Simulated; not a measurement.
Computed results, one entry a study.

### Pb(111) / 5.5 Å vacuum / Y(0001) under bias

The cell holds 19 atoms: 10 Pb and 9 Y. Cell: a = 3.501 Å, b = 3.501 Å, c = 70.237 Å, α = 90.0°, β = 90.0°, γ = 120.0°. It derives from Pb and Y. Regions: left lead, 10 atoms (10 Pb); right lead, 9 atoms (9 Y). Vacuum lies along c.

```
method                    : plane-wave DFT, PBEsol, PAW files; density and current solved under bias between two reservoirs (Landauer), atoms on ideal sites; PAW set soft_1 (and 1 further level or step)
program                   : unnamed code
settings of one run       : cutoff 420 eV, 6×6×1 k-mesh, Fermi-Dirac occupations, smearing width 0.1 eV, left face Pb(111), right face Y(0001), gap 5.5 A, plane to plane, PAW set soft 1
cost                      : 1 run, 17 min in all on 4 threads of Arm Neoverse V1, shared host (the runs of this entry)
notes                     : The program’s warnings: xc potential rough in thin density. On every other k-point the current differs by up to 5.5 % (at 0.5 V), a sign, though no proof, that the mesh serves. Spin-orbit coupling is left out, which matters for Pb.
conductance at 0 V        : 2.2e14 S/m²
current density at -1 V   : -1.31e14 A/m²
current density at -0.5 V : -8.91e13 A/m²
current density at 0.5 V  : 9.41e13 A/m²
current density at 1 V    : 1.45e14 A/m²
voltage drop at 1 V       : 0.891 V
```

The junction passes 1.5e14 A/m² at 1 V and has a conductance of 2.2e14 S/m² at 0 V. With 0.30 G0 per surface cell the junction lies between tunnelling and contact.

[Logs are printed without paths, hosts, clocks, repeated set-up lines and the standing remarks that a program may print on its own settings, such as how far it seeks lower states.]

[Hosts, paths, dates, database ids (printed as entryN), source tags and the programs' standing remarks are cut or masked in the printed files.]
